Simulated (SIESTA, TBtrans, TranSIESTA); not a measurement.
# Transport through Si chain with one bond drawn out by 0.3 Å, first of a series, part 3 of 3

How does the conductance change along a series of junctions, the first being Si chain with one bond drawn out by 0.3 Å? The current runs along the third cell vector; the first and last atoms are layers of the leads.

SIESTA 5.4.2, TranSIESTA 5.4.2 and TBtrans 5.4.2; PBE, numerical atomic orbitals (SZP), PseudoDojo norm-conserving files converted to PSML; Green functions with half-infinite leads (the session's first sound run).

So far, transmission at the Fermi level: step 4 (transmission at zero bias, case stretch 0.3 Å) 2.64; step 6 (another cell, case stretch 0.7 Å) 1.51; step 8 (another cell, case stretch 1.2 Å) 0.503.

### 10. Transmission at zero bias, case stretch 1.8 Å

This step: PBE, numerical atomic orbitals (SZP), PseudoDojo norm-conserving files converted to PSML; open system by non-equilibrium Green functions (TBtrans 5.4.2).

TBT.fdf reads:

```
TS.Voltage 0 eV
%block TBT.k
  1 0 0 0.0
  0 1 0 0.0
  0 0 1 0.0
%endblock TBT.k
%block TBT.Contour.line
  from -2.0125 eV to 2.0125 eV
  delta 0.025 eV
  method mid-rule
%endblock TBT.Contour.line
TBT.T.Bulk true
TBT.DOS.Gf true
TBT.T.Eig 3
TBT.Elecs.Eta 0.0001 eV
TBT.DOS.A true
TBT.Current.Orb true
%include DEV.fdf
```

Run with:

```bash
$ OMP_NUM_THREADS=1 mpirun -n 2 tbtrans TBT.fdf > s3.tbt0.out
```

Output:

```text
[set-up: chosen lines alone; mixer, timer, moment and ruler lines and repeats of a warning are left out throughout]
                           *  WELCOME TO TBtrans  *
reinit: Reading from file TBT.fdf
reinit: System Label: DEV
tbt: Number of transport k-points = 1
tbt: Electronic temperature (reference)             =  300.0000 K
tbt: No applied bias
tbt:           >> Electrodes <<
tbt: >> Left
tbt:   Chemical shift                               =    0.000000 eV
tbt:   Electronic temperature                       =  300.000000 K
[...]
tbt:   Electronic temperature                       =  300.000000 K
tbt:   Electrode self-energy imaginary Eta          =  0.1000E-03 eV
ts:              >> TBtrans contour <<
 Left principal cell is perfect!
 Right principal cell is perfect!
Region (4): [A]-device
  [ 5 -- 8 ]
  [ 1 -- 4 ]
  [ 5 -- 7 ]
  [ 9 -- 12 ]
  [ 6 -- 8 ]
Region (3): [TRI] device region
tbt: [memory] sum of electrode and sparse: 320.812 kB
tbt: Estimated file size of DEV.TBT.nc: 812.965 kB
[...]
Currents (ensure entire Fermi function window):
Left -> Right, V [V] / I [A]:  0.00000     V /  0.00000     A
Left -> Right, V [V] / P [W]:  0.00000     V /  0.00000     W
```

Run time: 1.1 s. Hardware: 2 MPI ranks of Arm Neoverse V2, shared host; peak memory 0.19 GiB.

One spin; set to 0 where a lead has no channel. The transmission by energy, zero at the Fermi level:

energy (eV), transmission and a bar:
```
   -2.000      0.000 
   -1.800      0.000 
   -1.600      0.000 
   -1.400      0.000 
   -1.200      0.001 
   -1.000      0.011 #
   -0.800      0.033 #####
   -0.600      0.055 ########
   -0.400      0.076 ###########
   -0.200      0.093 #############
    0.000      0.107 ###############
    0.200      0.119 ################
    0.400      0.128 ##################
    0.600      0.137 ###################
    0.800      0.146 ####################
    1.000      0.155 ######################
    1.200      0.165 #######################
    1.400      0.176 ########################
    1.600      0.188 ##########################
    1.800      0.201 ############################
    2.000      0.216 ##############################
```

The conductance is 0.107 G0, 0.041 times that of the case stretch 0.3 Å. The largest eigenchannels at the Fermi level pass 0.062, 0.023 and 0.023. The thermopower is negative, since T(E) rises through the Fermi level. By hand: Mott's formula S = −(π²k²T/3e) d ln T/dE has the factor 7.33 µV/K × eV at 300 K; T(−0.05 eV) = 0.1043 and T(+0.05 eV) = 0.1105 give a slope of 0.575 per eV and S ≈ -4.22 µV/K, against -4.23 from the full integral.

### 11. Self-consistent junction, 0 V, case stretch 2.5 Å

This step: PBE, numerical atomic orbitals (SZP), PseudoDojo norm-conserving files converted to PSML; open system by non-equilibrium Green functions (TranSIESTA 5.4.2).

Changed here: stretch 2.5 Å.

DEV.fdf reads:

```
SystemLabel DEV
NumberOfAtoms 12
NumberOfSpecies 1
%block ChemicalSpeciesLabel
  1 14 Si
%endblock ChemicalSpeciesLabel
LatticeConstant 1.0 Ang
%block LatticeVectors
  9.000000 0.000000 0.000000
  0.000000 9.000000 0.000000
  0.000000 0.000000 28.900000
%endblock LatticeVectors
AtomicCoordinatesFormat Ang
%block AtomicCoordinatesAndAtomicSpecies
  4.500000 4.500000 1.100000 1
  4.500000 4.500000 3.300000 1
  4.500000 4.500000 5.500000 1
  4.500000 4.500000 7.700000 1
  4.500000 4.500000 9.900000 1
  4.500000 4.500000 12.100000 1
  4.500000 4.500000 16.800000 1
  4.500000 4.500000 19.000000 1
  4.500000 4.500000 21.200000 1
  4.500000 4.500000 23.400000 1
  4.500000 4.500000 25.600000 1
  4.500000 4.500000 27.800000 1
%endblock AtomicCoordinatesAndAtomicSpecies
XC.Functional GGA
XC.Authors PBE
PAO.BasisSize SZP
PAO.EnergyShift 0.01 Ry
PAO.SplitNorm 0.15
Mesh.Cutoff 250 Ry
ElectronicTemperature 300 K
Spin non-polarized
MaxSCFIterations 200
SCF.MustConverge true
SCF.DM.Tolerance 0.002
SCF.H.Tolerance 0.03 eV
TS.SCF.DM.Tolerance 0.0001
TS.SCF.H.Tolerance 2.205e-04 Ry
SCF.Mixer.Method Pulay
SCF.Mixer.Weight 0.1
SCF.Mixer.History 10
WriteMullikenPop 1
%block kgrid.MonkhorstPack
  1 0 0 0.0
  0 1 0 0.0
  0 0 6 0.0
%endblock kgrid.MonkhorstPack
%block TS.Elecs
  Left
  Right
%endblock TS.Elecs
%block TS.Elec.Left
  HS ELEC.TSHS
  DM-init bulk
  chemical-potential Left
  semi-inf-direction -A3
  electrode-position 1
  bulk true
  Eta 0.0001 eV
  Out-of-core true
  tbt.Out-of-core false
%endblock TS.Elec.Left
%block TS.Elec.Right
  HS ELEC.TSHS
  DM-init bulk
  chemical-potential Right
  semi-inf-direction +A3
  electrode-position end -1
  bulk true
  Eta 0.0001 eV
  Out-of-core true
  tbt.Out-of-core false
%endblock TS.Elec.Right
%block TS.ChemPots
  Left
  Right
%endblock TS.ChemPots
%block TS.ChemPot.Left
  mu V/2
  contour.eq
    begin
      C-Left
      T-Left
    end
%endblock TS.ChemPot.Left
%block TS.Contour.C-Left
  part circle
  from -30.0 eV + V/2 to -10 kT + V/2
  points 25
  method g-legendre
%endblock TS.Contour.C-Left
%block TS.Contour.T-Left
  part tail
  from prev to inf
  points 10
  method g-fermi
%endblock TS.Contour.T-Left
%block TS.ChemPot.Right
  mu -V/2
  contour.eq
    begin
      C-Right
      T-Right
    end
%endblock TS.ChemPot.Right
%block TS.Contour.C-Right
  part circle
  from -30.0 eV - V/2 to -10 kT - V/2
  points 25
  method g-legendre
%endblock TS.Contour.C-Right
%block TS.Contour.T-Right
  part tail
  from prev to inf
  points 10
  method g-fermi
%endblock TS.Contour.T-Right
TS.Elecs.Neglect.Principal true
TS.Contours.Eq.Pole 2.5 eV
%block TS.Contours.nEq
  neq
%endblock TS.Contours.nEq
%block TS.Contour.nEq.neq
  part line
  from -|V|/2 - 5 kT to |V|/2 + 5 kT
  delta 0.02 eV
  method mid-rule
%endblock TS.Contour.nEq.neq
SaveElectrostaticPotential true
DM.UseSaveDM true
SolutionMethod transiesta
TS.Voltage 0 eV
TS.SCF.dQ.Converge false
TS.Contours.nEq.Eta 0.005 eV
```

Run with:

```bash
$ OMP_NUM_THREADS=1 mpirun -n 2 siesta DEV.fdf > s4.scf0.out
```

Output:

```text
[...]
initatomlists: Number of atoms, orbitals, and projectors:     12   108   216
siesta: k-grid: Number of k-points = 4
ts: Voltage                                         =    0.0000 Volts
Attempting to read DM, EDM from TSDE file... Failed...
Attempting to read DM from file... Failed...
InitMesh: MESH = 90 x 90 x 288 = 2332800
[...]
iscf     Eharris(eV)        E_KS(eV)     FreeEng(eV)     dDmax    Ef(eV) dHmax(eV)
[...]
ts-scf:    9    -1761.510196    -1762.222022    -1762.222022  0.009255 -5.406744  0.312155
[...]
ts-q:    14.765    14.795     1.199    14.795     1.199 -0.423E-01
ts-scf:   12    -1762.553388    -1762.547735    -1762.547735  0.000073 -5.406744  0.000152
[...]
SCF Convergence by DM+H criterion
max |DM_out - DM_in|         :     0.0000733855
max |H_out - H_in|      (eV) :     0.0001517189
     Q(TS) - Q(dev)          :    -0.0422809315
SCF cycle converged after 12 iterations
Total charge                  [Q]  :     47.95772
Excess charge                [dQ]  : -4.22809E-02
siesta:         Total =   -1348.531298
siesta:         Fermi =      -5.406744
dhscf: Vacuum level (max, mean) =    0.030845   -0.160727 eV
Job completed
```

Elapsed: 25 s, on 2 MPI ranks; peak memory 0.66 GiB.

The open region is not held to a fixed charge; it ends 0.042 electron under neutrality, which can shift levels.

### 12. T(E) at 0 V, case stretch 2.5 Å

This step: PBE, numerical atomic orbitals (SZP), PseudoDojo norm-conserving files converted to PSML; open system by non-equilibrium Green functions (TBtrans 5.4.2).

TBT.fdf is that of step 10.

Run with:

```bash
$ OMP_NUM_THREADS=1 mpirun -n 2 tbtrans TBT.fdf > s4.tbt0.out
```

Output:

```text
[set-up: chosen lines alone; mixer, timer, moment and ruler lines and repeats of a warning are left out throughout]
                           *  WELCOME TO TBtrans  *
reinit: Reading from file TBT.fdf
reinit: System Label: DEV
tbt: Number of transport k-points = 1
tbt: Electronic temperature (reference)             =  300.0000 K
tbt: No applied bias
tbt:           >> Electrodes <<
tbt: >> Left
tbt:   Chemical shift                               =    0.000000 eV
tbt:   Electronic temperature                       =  300.000000 K
[...]
tbt:   Electronic temperature                       =  300.000000 K
tbt:   Electrode self-energy imaginary Eta          =  0.1000E-03 eV
ts:              >> TBtrans contour <<
 Left principal cell is perfect!
 Right principal cell is perfect!
Region (4): [A]-device
  [ 5 -- 8 ]
  [ 1 -- 4 ]
  [ 5 -- 6 ]
  [ 9 -- 12 ]
  [ 7 -- 8 ]
Region (3): [TRI] device region
tbt: [memory] sum of electrode and sparse: 307.562 kB
tbt: Estimated file size of DEV.TBT.nc: 772.340 kB
[...]
Currents (ensure entire Fermi function window):
Left -> Right, V [V] / I [A]:  0.00000     V /  0.00000     A
Left -> Right, V [V] / P [W]:  0.00000     V /  0.00000     W
```

Elapsed: 1.1 s, on 2 MPI ranks; peak memory 0.19 GiB.

One spin; set to 0 where a lead has no channel. The transmission by energy, zero at the Fermi level:

```csv
energy (eV),transmission
-2.000,0
-1.800,0
-1.600,0
-1.400,0
-1.200,5.5e-5
-1.000,0.00124
-0.800,0.00409
-0.600,0.00689
-0.400,0.00965
-0.200,0.0122
0.000,0.0146
0.200,0.0168
0.400,0.0189
0.600,0.0211
0.800,0.0233
1.000,0.0258
1.200,0.0285
1.400,0.0315
1.600,0.0349
1.800,0.0386
2.000,0.0426
```

The conductance is 0.0146 G0, 0.0055 times that of the case stretch 0.3 Å. The largest eigenchannels at the Fermi level pass 0.010, 0.0021 and 0.0021. The thermopower is negative, since T(E) rises through the Fermi level.

### 13. Self-consistent junction, 0 V, case stretch 3.2 Å

This step: PBE, numerical atomic orbitals (SZP), PseudoDojo norm-conserving files converted to PSML; open system by non-equilibrium Green functions (TranSIESTA 5.4.2).

Changed here: stretch 3.2 Å.

DEV.fdf: that of step 11 with these lines changed.

```diff
@@ -10,3 +10,3 @@
   0.000000 9.000000 0.000000
-  0.000000 0.000000 28.900000
+  0.000000 0.000000 29.600000
 %endblock LatticeVectors
@@ -20,8 +20,8 @@
   4.500000 4.500000 12.100000 1
-  4.500000 4.500000 16.800000 1
-  4.500000 4.500000 19.000000 1
-  4.500000 4.500000 21.200000 1
-  4.500000 4.500000 23.400000 1
-  4.500000 4.500000 25.600000 1
-  4.500000 4.500000 27.800000 1
+  4.500000 4.500000 17.500000 1
+  4.500000 4.500000 19.700000 1
+  4.500000 4.500000 21.900000 1
+  4.500000 4.500000 24.100000 1
+  4.500000 4.500000 26.300000 1
+  4.500000 4.500000 28.500000 1
 %endblock AtomicCoordinatesAndAtomicSpecies
```

Run with:

```bash
$ OMP_NUM_THREADS=1 mpirun -n 2 siesta DEV.fdf > s5.scf0.out
```

Output:

```text
[...]
initatomlists: Number of atoms, orbitals, and projectors:     12   108   216
siesta: k-grid: Number of k-points = 4
ts: Voltage                                         =    0.0000 Volts
Attempting to read DM, EDM from TSDE file... Failed...
Attempting to read DM from file... Failed...
InitMesh: MESH = 90 x 90 x 288 = 2332800
[...]
iscf     Eharris(eV)        E_KS(eV)     FreeEng(eV)     dDmax    Ef(eV) dHmax(eV)
[...]
ts-scf:    8    -1762.519821    -1762.537920    -1762.537920  0.000254 -5.406701  0.014829
[...]
mix: Pulay -- inversion failed, > SVD [rank/size] 7 / 9
ts-q:    14.763    14.795     1.199    14.795     1.199 -0.447E-01
ts-scf:   11    -1762.513488    -1762.514130    -1762.514130  0.000011 -5.406701  0.000015
[...]
SCF Convergence by DM+H criterion
max |DM_out - DM_in|         :     0.0000114466
max |H_out - H_in|      (eV) :     0.0000149114
     Q(TS) - Q(dev)          :    -0.0447295011
SCF cycle converged after 11 iterations
Total charge                  [Q]  :     47.95527
Excess charge                [dQ]  : -4.47295E-02
siesta:         Total =   -1348.497693
siesta:         Fermi =      -5.406701
dhscf: Vacuum level (max, mean) =    0.030847   -0.185987 eV
Job completed
```

Elapsed: 25 s, on 2 MPI ranks; peak memory 0.65 GiB.

The open region is not held to a fixed charge; it ends 0.045 electron under neutrality, which can shift levels.

### 14. T(E) at 0 V, case stretch 3.2 Å

This step: PBE, numerical atomic orbitals (SZP), PseudoDojo norm-conserving files converted to PSML; open system by non-equilibrium Green functions (TBtrans 5.4.2).

TBT.fdf is that of step 12.

Run with:

```bash
$ OMP_NUM_THREADS=1 mpirun -n 2 tbtrans TBT.fdf > s5.tbt0.out
```

Output:

```text
[set-up: chosen lines alone; mixer, timer, moment and ruler lines and repeats of a warning are left out throughout]
                           *  WELCOME TO TBtrans  *
reinit: Reading from file TBT.fdf
reinit: System Label: DEV
tbt: Number of transport k-points = 1
tbt: Electronic temperature (reference)             =  300.0000 K
tbt: No applied bias
tbt:           >> Electrodes <<
tbt: >> Left
tbt:   Chemical shift                               =    0.000000 eV
tbt:   Electronic temperature                       =  300.000000 K
[...]
tbt:   Electronic temperature                       =  300.000000 K
tbt:   Electrode self-energy imaginary Eta          =  0.1000E-03 eV
ts:              >> TBtrans contour <<
 Left principal cell is perfect!
 Right principal cell is perfect!
Region (4): [A]-device
  [ 5 -- 8 ]
  [ 1 -- 4 ]
  [ 5 -- 6 ]
  [ 9 -- 12 ]
  [ 7 -- 8 ]
Region (4): [TRI] device region
tbt: [memory] sum of electrode and sparse: 294.562 kB
tbt: Estimated file size of DEV.TBT.nc: 610.344 kB
[...]
Currents (ensure entire Fermi function window):
Left -> Right, V [V] / I [A]:  0.00000     V /  0.00000     A
Left -> Right, V [V] / P [W]:  0.00000     V /  0.00000     W
```

The job ended after 1.1 s (2 MPI ranks; peak memory 0.2 GiB).

One spin; set to 0 where a lead has no channel. Table of transmission by energy, zero at the Fermi level:

```csv
energy (eV),transmission
-2.000,0
-1.900,0
-1.800,0
-1.700,0
-1.600,0
-1.500,0
-1.400,0
-1.300,3.1e-8
-1.200,2.5e-6
-1.100,7.1e-6
-1.000,1.0e-4
-0.900,2.3e-4
-0.800,3.5e-4
-0.700,4.8e-4
-0.600,6.1e-4
-0.500,7.3e-4
-0.400,8.6e-4
-0.300,9.9e-4
-0.200,0.00112
-0.100,0.00125
0.000,0.00138
0.100,0.00151
0.200,0.00164
0.300,0.00177
0.400,0.00191
0.500,0.00205
0.600,0.00220
0.700,0.00236
0.800,0.00252
0.900,0.00270
1.000,0.00288
1.100,0.00308
1.200,0.00328
1.300,0.00350
1.400,0.00373
1.500,0.00398
1.600,0.00424
1.700,0.00452
1.800,0.00482
1.900,0.00513
2.000,0.00546
```

The conductance is 0.00138 G0, 5.2e-4 times that of the case stretch 0.3 Å. The largest eigenchannels at the Fermi level pass 0.0011, 1.3e-4 and 1.3e-4. The thermopower is negative, since T(E) rises through the Fermi level.

### 15. The series together

The runs compared:

```csv
case,conductance (G₀),thermopower (μV/K)
stretch 0.3 Å,2.636,-0.3179
stretch 0.7 Å,1.513,-1.382
stretch 1.2 Å,0.5028,-2.744
stretch 1.8 Å,0.1074,-4.228
stretch 2.5 Å,0.01459,-5.662
stretch 3.2 Å,0.001377,-6.865
```

The runs together. Transmission against energy, zero at the Fermi level:

```csv
energy (eV),stretch 0.3 Å,stretch 0.7 Å,stretch 1.2 Å,stretch 1.8 Å,stretch 2.5 Å,stretch 3.2 Å
-2.000,0,0,0,0,0,0
-1.800,0,0,0,0,0,0
-1.600,0,0,0,0,0,0
-1.400,0,0,0,0,0,0
-1.200,0.42,0.0473,0.00659,7.8e-4,5.5e-5,2.5e-6
-1.000,1.48,0.312,0.0622,0.0107,0.00124,1.0e-4
-0.800,2.14,0.722,0.174,0.0330,0.00409,3.5e-4
-0.600,2.41,1.05,0.284,0.0549,0.00689,6.1e-4
-0.400,2.54,1.29,0.382,0.0757,0.00965,8.6e-4
-0.200,2.60,1.43,0.455,0.0935,0.0122,0.00112
0.000,2.64,1.51,0.503,0.107,0.0146,0.00138
0.200,2.65,1.55,0.533,0.119,0.0168,0.00164
0.400,2.66,1.57,0.552,0.128,0.0189,0.00191
0.600,2.66,1.58,0.566,0.137,0.0211,0.00220
0.800,2.66,1.58,0.580,0.146,0.0233,0.00252
1.000,2.66,1.59,0.595,0.155,0.0258,0.00288
1.200,2.66,1.59,0.612,0.165,0.0285,0.00328
1.400,2.66,1.61,0.631,0.176,0.0315,0.00373
1.600,2.66,1.62,0.653,0.188,0.0349,0.00424
1.800,2.67,1.64,0.678,0.201,0.0386,0.00482
2.000,2.67,1.67,0.706,0.216,0.0426,0.00546
```

### 16. The series

This step: conductance over a series of junctions (SIESTA post-processed).

The members are gathered to read the trend.

Table of conductance by stretch:

```csv
stretch (Å),"conductance (G0 = 2e²/h, a cell)"
0.30,2.64
0.70,1.51
1.20,0.503
1.80,0.107
2.50,0.0146
3.20,0.00138
```

Thermopower against stretch:

```csv
stretch (Å),thermopower (μV/K)
0.30,-0.318
0.70,-1.38
1.20,-2.74
1.80,-4.23
2.50,-5.66
3.20,-6.86
```

### 17. Summary of results

| Item | Value |
| --- | --- |
| conductance, stretch 0.3 Å | 2.64 G₀ |
| conductance, stretch 3.2 Å | 0.00138 G₀ |

In words: The conductance goes from 2.64 to 0.00138 G0 as the stretch goes from 0.3 to 3.2 Å, falling at every step. In the case stretch 0.3 Å the junction passes 88 % of what the lead's channels allow, close to ballistic. The geometry stands as built, unrelaxed; at zero bias the first case bears forces up to 1.6 eV/Å on atoms away from the electrode layers. The gap nears the reach of the confined orbitals, which cut the vacuum tails short, so tunnelling comes out too weak there. The leads are evenly spaced chains of single atoms, an idealisation: real ones can dimerise or buckle, and some carry moments. Of the session's 22 records, 8 are not shown: repeated electrode runs and relaxations, cycles of the same form as earlier ones, some side tests of settings, or summaries that rest on unsound runs.

[Logs are printed without paths, hosts, clocks, repeated set-up lines and the standing remarks that a program may print on its own settings, such as how far it seeks lower states.]

[Hosts, paths, dates, database ids (printed as entryN), source tags and the programs' standing remarks are cut or masked in the printed files.]

[The hand estimate by Mott's formula is printed only where it lies within 25 % of the full integral.]
